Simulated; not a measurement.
# From PBEsol to G0W0: ScAlN2 (wurtzite [0001] superlattice)

Wanted: the gap of ScAlN2 (wurtzite [0001] superlattice) with a many-body correction, and the time that it takes.

Calculated with an electronic-structure code; PBEsol, then G0W0 on it, plane waves, PAW.

Most raw output is cut from this account.

**1. The starting structure**

The cell holds 12 atoms: 3 Al, 6 N and 3 Sc. Cell: a = 3.302 Å, b = 3.302 Å, c = 15.841 Å, α = 90.0°, β = 90.0°, γ = 120.0°. It derives from AlN. Regions: AlN, 6 atoms (3 Al and 3 N); ScN, 6 atoms (3 Sc and 3 N). The structure's axis is c.

Coordinates:

```xyz
12
Lattice="3.3015 0.0000 0.0000 -1.6508 2.8592 0.0000 0.0000 0.0000 15.8415" Properties=species:S:1:pos:R:3 pbc="T T T"
Al    0.0000    1.9061    0.3432
N     0.0000    1.9061    2.2210
Al    1.6508    0.9531    2.8337
N     1.6508    0.9531    4.7115
Al    0.0000    1.9061    5.3242
N     0.0000    1.9061    7.2020
Sc    1.6508    0.9531    7.8147
N     1.6508    0.9531    9.9183
Sc    0.0000    1.9061   10.6047
N     0.0000    1.9061   12.7083
Sc    1.6508    0.9531   13.3947
N     1.6508    0.9531   15.4983
```

The start is a generated structure, not a measured one.

The logs state that the PAW files were generated under PBE.

**2. Relaxing the structure**

The structure is relaxed first.

This step: DFT, PBEsol, plane waves, PAW; PAW set soft_1.

Input file input.yaml:

```yaml
crystal:
  lattice:
    - [3.3015, 0.0, 0.0]
    - [-1.65075, 2.8591828706, 0.0]
    - [0.0, 0.0, 15.8415]
  atoms:
    - { symbol: Al, position: [0.3333333333, 0.6666666667, 0.0216627213] }
    - { symbol: "N", position: [0.3333333333, 0.6666666667, 0.1402018117] }
    - { symbol: Al, position: [0.6666666667, 0.3333333333, 0.178876369] }
    - { symbol: "N", position: [0.6666666667, 0.3333333333, 0.2974154594] }
    - { symbol: Al, position: [0.3333333333, 0.6666666667, 0.3360900167] }
    - { symbol: "N", position: [0.3333333333, 0.6666666667, 0.4546291071] }
    - { symbol: Sc, position: [0.6666666667, 0.3333333333, 0.4933036644] }
    - { symbol: "N", position: [0.6666666667, 0.3333333333, 0.6260979074] }
    - { symbol: Sc, position: [0.3333333333, 0.6666666667, 0.6694233501] }
    - { symbol: "N", position: [0.3333333333, 0.6666666667, 0.802217593] }
    - { symbol: Sc, position: [0.6666666667, 0.3333333333, 0.8455430357] }
    - { symbol: "N", position: [0.6666666667, 0.3333333333, 0.9783372787] }
kpoints:
  mp_grid: { grid: [9, 9, 2] }
hamiltonian:
  xc: pbesol
  pseudopotentials: { kind: paw, paw: { folder: soft_1 }, xc_functional: pbe }
scf:
  occupations: { method: fermi_dirac, width: 0.02 }
relax:
  f_tol: 0.015
  max_steps: 100
  cell: {}
```

On the command line:

```
$ dft run input.yaml --threads 8 --pin off --max-ram 17510MiB --backend cpu --events-out ev --progress --plain --runs-dir out
```

Elapsed: 32 s, on 8 threads of Arm Neoverse N1, shared host; peak memory 0.68 GiB; 3.9 min of CPU time.

Relaxation path:

```csv
step,energy less that of the first step (eV),largest force component (eV/Å),pressure (GPa),volume (Å³)
1,0.0000,1.6506,-1.61,149.54
2,-0.2579,0.3874,-1.47,148.35
3,-0.2809,0.2313,-0.48,147.36
4,-0.2902,0.0773,-0.07,146.98
5,-0.2911,0.0304,0.02,146.89
6,-0.2914,0.0409,0.03,146.86
7,-0.2915,0.0121,-0.01,146.90
8*,-0.2884,0.0120,-0.05,146.90
9,-0.2884,0.0035,0.00,146.85
10*,-0.2884,0.0035,0.00,146.85
```

Relaxation steps marked * repeat the geometry before them on a plane-wave basis chosen anew for their cell, so energy and pressure can jump there.

Forces are held to the 6 operations that the run works with; a distortion that breaks them can't arise in this run.

```csv
cell as run,before,after,change
a (Å),3.302,3.297,-0.1 %
b (Å),3.302,3.297,-0.1 %
c (Å),15.841,15.602,-1.5 %
volume (Å³/atom),12.46,12.24,-1.8 %
```

The atoms that moved most (Å, as changes of fractional coordinates times the final cell):

```csv
atom,dx,dy,dz,length
N12,0.000,0.000,0.155,0.155
Al5,0.000,0.000,-0.131,0.131
N6,0.000,0.000,-0.098,0.098
Sc11,0.000,0.000,0.090,0.090
Al3,0.000,0.000,-0.071,0.071
N10,0.000,0.000,0.063,0.063
Sc7,0.000,0.000,-0.043,0.043
N2,0.000,0.000,0.040,0.040
```

**3. The PBEsol band structure**

Levels along a band path and on the mesh show where this functional puts the band edges.

Input file input.yaml:

```yaml
crystal:
  lattice:
    - [3.2967287773, 0.0, 0.0]
    - [-1.6483643887, 2.8550508705, 0.0]
    - [0.0, 0.0, 15.6017762294]
  atoms:
    - { symbol: Al, position: [0.3333333333, 0.6666666667, 0.0211159603] }
    - { symbol: "N", position: [0.3333333333, 0.6666666667, 0.1427762209] }
    - { symbol: Al, position: [0.6666666667, 0.3333333333, 0.1743226784] }
    - { symbol: "N", position: [0.6666666667, 0.3333333333, 0.2961938359] }
    - { symbol: Al, position: [0.3333333333, 0.6666666667, 0.3277048336] }
    - { symbol: "N", position: [0.3333333333, 0.6666666667, 0.4483246449] }
    - { symbol: Sc, position: [0.6666666667, 0.3333333333, 0.4905576048] }
    - { symbol: "N", position: [0.6666666667, 0.3333333333, 0.6260444802] }
    - { symbol: Sc, position: [0.3333333333, 0.6666666667, 0.6709052438] }
    - { symbol: "N", position: [0.3333333333, 0.6666666667, 0.8062839737] }
    - { symbol: Sc, position: [0.6666666667, 0.3333333333, 0.8513274535] }
    - { symbol: "N", position: [0.6666666667, 0.3333333333, 0.9882413845] }
kpoints:
  mp_grid: { grid: [12, 12, 2] }
  band_path:
    path:
      - [[0.0, 0.0, 0.0], [0.5, 0.0, 0.0], [0.33333333, 0.33333333, 0.0], [0.0, 0.0, 0.0], [0.0, 0.0, 0.5], [0.5, 0.0, 0.5], [0.33333333, 0.33333333, 0.5], [0.0, 0.0, 0.5]]
      - [[0.5, 0.0, 0.5], [0.5, 0.0, 0.0]]
      - [[0.33333333, 0.33333333, 0.5], [0.33333333, 0.33333333, 0.0]]
    npoints: 10
hamiltonian:
  xc: pbesol
  pseudopotentials: { kind: paw, paw: { folder: soft_1 }, xc_functional: pbe }
scf:
  occupations: { method: fermi_dirac, width: 0.02 }
  n_extra_bands: 8
output:
  eigenvalues: true
  forces: true
  stress: true
  write_density: true
  write_potential: true
  elf: true
  volumetric_format: npy
```

The job ended after 16 s (8 threads; peak memory 0.88 GiB; 2 min of CPU time).

This step gave:

- pressure: -1.73e-4 GPa
- filled bands: 36
- gap: 2.829 eV
- valence top at: H
- conduction bottom at: K
- least direct gap: 2.829 eV

Over mesh and path the gap is 2.829 eV, from k = (0.333, 0.333, 0.500) to k = (0.333, 0.333, 0.000), and equal within 1 meV to the least direct gap at k = (0.333, 0.333, 0.500).

Electronic bands along the path, in eV, zero at the top of the highest nominally filled band:

```csv
point,band 33,band 34,band 35,band 36,band 37,band 38,band 39,band 40
Γ,-0.81,-0.48,-0.48,-0.22,3.29,4.54,4.56,4.56
halfway,-0.76,-0.76,-0.48,-0.25,3.29,4.16,4.56,4.58
M,-0.74,-0.46,-0.36,-0.09,3.01,3.72,3.93,4.63
halfway,-0.77,-0.48,-0.31,-0.11,3.10,3.53,3.96,4.15
K,-0.81,-0.43,-0.41,0.00,2.83,3.28,3.64,4.08
halfway,-0.80,-0.74,-0.47,-0.23,3.43,3.80,4.38,4.67
Γ,-0.81,-0.48,-0.48,-0.22,3.29,4.54,4.56,4.56
halfway,-0.81,-0.48,-0.48,-0.24,3.34,4.39,4.56,4.56
A,-0.81,-0.48,-0.48,-0.27,3.39,4.27,4.56,4.56
halfway,-0.81,-0.74,-0.47,-0.25,3.28,4.19,4.56,4.60
L,-0.80,-0.49,-0.35,-0.08,2.97,3.76,3.96,4.65
halfway,-0.77,-0.55,-0.28,-0.11,3.08,3.53,3.95,4.21
H,-0.77,-0.52,-0.35,0.00,2.83,3.29,3.63,4.11
halfway,-0.79,-0.74,-0.47,-0.23,3.42,3.80,4.41,4.64
A,-0.81,-0.48,-0.48,-0.27,3.39,4.27,4.56,4.56
jump to L,-0.80,-0.49,-0.35,-0.08,2.97,3.76,3.96,4.65
halfway,-0.76,-0.47,-0.35,-0.09,2.99,3.74,3.94,4.64
M,-0.74,-0.46,-0.36,-0.09,3.01,3.72,3.93,4.63
jump to H,-0.77,-0.52,-0.35,0.00,2.83,3.29,3.63,4.11
halfway,-0.86,-0.47,-0.38,0.00,2.83,3.28,3.64,4.09
K,-0.81,-0.43,-0.41,0.00,2.83,3.28,3.64,4.08
```

ELF in the ca plane at fractional y = 0.333, with atoms of Al and N and Sc within 0.2 Å of it. It is the smooth field of the valence electrons, not physical close to the nuclei.

Ten even steps from '0' (0.03) to '9' (0.84), each cell a mean:
```
98412466314789962111244205898520012124411689
89621210028987984002667617988973100366752797
59721001039952795005723627824985100671363882
79721100029975884004745627856984100574562895
99511343126899973001466416999742011146731699
86313577422578852233222004664210034322200478
42124688620134321467752001111220047764200134
21125788620012211478874100000220058886310112
65213688521356631256421002431100046642000356
```
Columns run along c (15.6 Å), rows up along a (3.3 Å). Atoms in or near the plane, at fractional coordinates: Al at (0.17, 0.67), N at (0.30, 0.67), Sc at (0.49, 0.67), N at (0.63, 0.67), Sc at (0.85, 0.67), N at (0.99, 0.67).

Valence density in the ca plane at fractional y = 0.333, with atoms of Al and N and Sc within 0.2 Å of it. It is the smooth field of the valence electrons, not physical close to the nuclei.

Values in e/Å³, 5 rows by 16 columns, each cell a mean:
```
0.8 0.1 0.2 0.2 1.1 0.7 0.1 1.5 1.2 0.7 1.0 0.1 0.2 2.0 0.7 1.0
1.8 0.1 0.1 0.3 2.5 1.5 0.2 4.6 3.8 1.7 2.4 0.2 0.3 6.1 2.2 2.3
0.8 0.1 0.2 0.2 1.1 0.7 0.1 1.6 1.3 0.7 1.1 0.1 0.2 2.1 0.8 1.0
0.2 0.2 0.4 0.1 0.2 0.2 0.2 0.4 0.1 0.1 0.3 0.2 0.3 0.3 0.1 0.2
0.2 0.2 0.4 0.1 0.2 0.2 0.2 0.4 0.1 0.1 0.3 0.2 0.3 0.3 0.1 0.2
```
Columns run along c (15.6 Å), rows up along a (3.3 Å). Atoms in or near the plane, at fractional coordinates: Al at (0.17, 0.67), N at (0.30, 0.67), Sc at (0.49, 0.67), N at (0.63, 0.67), Sc at (0.85, 0.67), N at (0.99, 0.67).

**4. The quasiparticle correction**

G0W0 replaces the xc potential by a self-energy built once from the orbitals of the start. Levels are corrected in the window of bands that the input names, at points of the mesh.

This step: G0W0 on PBEsol, plane waves, PAW; PAW set soft_1.

input.yaml, the sections that differ from step 3:

```yaml
kpoints:
  mp_grid: { grid: [6, 6, 2] }
scf:
  occupations: { method: fixed }
gw:
  n_empty_bands: 384
  ecut_chi: 110.0
  qp_bands: [v4, c4]
  qp_kpoints: band_edges
  screening: { model: contour_deformation }
# crystal, hamiltonian: as in step 3
# output: removed
```

Run time: 13 min. Hardware: 8 threads; peak memory 4.7 GiB.

This step gave:

```
bands summed                                    : 420
RPA ε∞ on this mesh (eigenvalues)               : 5.522, 5.608, 5.608
plane waves in the screening matrix             : 381
q-points in the mesh                            : 72
G0W0 gap over the corrected points              : 4.262 eV
k of the valence top                            : 0, -0.5, -0.5
k of the conduction bottom                      : 0, -0.5, -0.5
starting gap on the mesh                        : 2.828 eV
Z at the valence top                            : 0.7482
Z at the conduction bottom                      : 0.7830
least direct G0W0 gap over the corrected points : 4.262 eV
```

Over all 14 irreducible mesh points the G0W0 gap is 4.262 eV, direct, at k = (0.000, -0.500, -0.500). The PBEsol gap of this run on the mesh is 2.828 eV. Other states bound it: the two that bound the G0W0 gap lie 3.053 eV apart in PBEsol, so state for state the correction is 4.262 − 3.053 = +1.209 eV, while gap against gap it is 4.262 − 2.828 = +1.434 eV. The start of this run differs from the step before in mesh (12×12×2 and 6×6×2).

Labels follow the order of the start: v1 is the top filled band, c1 the lowest empty one; levels that stay degenerate share a row, the window can cut a multiplet, doubted levels are not marked in this list, bands outside the window were not corrected, and the list may be a part of the corrected levels. The levels before and after the correction (eV, zero at the valence-band top of each column):

```csv
,conduction bottom,valence top
Kohn-Sham,2.83,0.00
G0W0,4.26,0.00
```

```csv
,level,occupation,energy (eV)
Kohn-Sham,(0 -0.5 -0.5) v4,2,-0.797
Kohn-Sham,(0 -0.5 -0.5) v3,2,-0.489
Kohn-Sham,(0 -0.5 -0.5) v2,2,-0.349
Kohn-Sham,(0 -0.5 -0.5) v1,2,-0.083
Kohn-Sham,(0 -0.5 -0.5) c1,0,2.970
Kohn-Sham,(0 -0.5 -0.5) c2,0,3.762
Kohn-Sham,(0 -0.5 -0.5) c3,0,3.957
Kohn-Sham,(0 -0.5 -0.5) c4,0,4.649
G0W0,(0 -0.5 -0.5) v4,2,-0.731
G0W0,(0 -0.5 -0.5) v3,2,-0.355
G0W0,(0 -0.5 -0.5) v2,2,-0.467
G0W0,(0 -0.5 -0.5) v1,2,0.000
G0W0,(0 -0.5 -0.5) c1,0,4.262
G0W0,(0 -0.5 -0.5) c2,0,5.149
G0W0,(0 -0.5 -0.5) c3,0,5.421
G0W0,(0 -0.5 -0.5) c4,0,6.062
```

The parts of the quasiparticle energy for the two states that bound the G0W0 gap, in eV on the run's own scale (QP = start + Σx + Σc − Vxc, with Σc at the quasiparticle energy):

```csv
edge,k,band,start,Σx,Σc,Vxc,Z,QP
valence top,"(0.000, -0.500, -0.500)",36,7.740,−21.607,3.199,−18.086,0.748,7.417
conduction bottom,"(0.000, -0.500, -0.500)",37,10.793,−8.310,−4.862,−14.058,0.783,11.680
```

**5. Side by side**

Each gap is the least one over the points named; times are wall times on shared hosts, not benchmarks. A G0W0 time includes the run's own self-consistent start. Rows marked * are further runs, not shown as steps, whose inputs differ from the G0W0 step on the same start in the columns given; solver thresholds can differ too.

```csv
level,mesh,"files, cutoff","bands summed, screening",points,gap (eV),valence top,conduction bottom,least direct gap (eV),time
PBEsol,12×12×2,"soft_1 PAW, 420 eV",-,mesh and path,2.829,"(0.333, 0.333, 0.500)","(0.333, 0.333, 0.000)",2.829,16 s
G0W0@PBEsol*,6×6×2,"soft_1 PAW, 420 eV","133, 44 eV",all 14 irreducible mesh points,4.003,"(0.000, -0.500, -0.500)",Γ,4.142,96 s
G0W0@PBEsol,6×6×2,"soft_1 PAW, 420 eV","420, 110 eV",all 14 irreducible mesh points,4.262,"(0.000, -0.500, -0.500)","(0.000, -0.500, -0.500)",4.262,13 min
```

**6. Summary of results**

| Quantity | Value |
| --- | --- |
| PBEsol gap over mesh and path | 2.829 eV, from k = (0.333, 0.333, 0.500) to k = (0.333, 0.333, 0.000), and equal within 1 meV to the least direct gap at k = (0.333, 0.333, 0.500) |
| G0W0@PBEsol gap over all 14 irreducible mesh points | 4.262 eV, direct, at k = (0.000, -0.500, -0.500) |
| GW settings | 6×6×2 mesh, 384 empty bands, screening to 110 eV, PAW set soft_1 files |
| known limits | finite bands, screening cutoff and k mesh; no spin-orbit coupling in G0W0 |

Over all 14 irreducible mesh points the G0W0 gap is 4.262 eV, direct, at k = (0.000, -0.500, -0.500). The PBEsol gap of this run on the mesh is 2.828 eV. Other states bound it: the two that bound the G0W0 gap lie 3.053 eV apart in PBEsol, so state for state the correction is 4.262 − 3.053 = +1.209 eV, while gap against gap it is 4.262 − 2.828 = +1.434 eV. The valence state moves by 7.417 − 7.740 = −0.323 eV and the conduction state by 11.680 − 10.793 = +0.887 eV, on the run's own scale; how far single levels stand from their limit in bands is not shown. Both edges that PBEsol shows over mesh and path lie at k points where levels were corrected. G0W0 has the valence top and conduction bottom at another k point than that. Levels at other points were not corrected, so a lower G0W0 gap elsewhere in the zone is not ruled out. From 133 bands and 44 eV to 420 bands and 110 eV the gap moves by 4.262 − 4.003 = +0.259 eV; bands and screening cutoff rise together, so their parts are not told apart. The states that bound the gap change along the series, so no limit is drawn and it is not known. The G0W0 runs are scalar-relativistic. No pair of G0W0 runs that differ in the mesh alone is shown (6×6×2 is a supercell whose nearest images lie 20 Å apart), so the error from the mesh is not known here. G0W0 is shown with one set of atomic data (soft_1 PAW), so the error from the files is not known here.

[Paths, hosts, dates, memory and timing lines, banners, echoed tables and standing remarks are left out of the program output.]

[Logs are printed without paths, hosts, clocks, repeated set-up lines and the standing remarks that a program may print on its own settings, such as how far it seeks lower states.]

[Runs of the session that timed out or met a known fault of the program may be left out.]

[Cells called generated may have been cut or substituted from an entry of the Crystallography Open Database or the Materials Project.]

[Hosts, paths, dates, database ids (printed as entryN), source tags and the programs' standing remarks are cut or masked in the printed files.]

[Where an RPA ε∞ is given, it is that of the G0W0 mesh and is not shown converged in it. Names of k-points follow the symmetry that the program found, which can be lower than the space group named. Band edges on a path are those of the sampled points; other points can move an edge, and change direct to indirect where valleys lie close.]

[Hybrid gaps are those of their k-mesh and are not shown converged in it.]
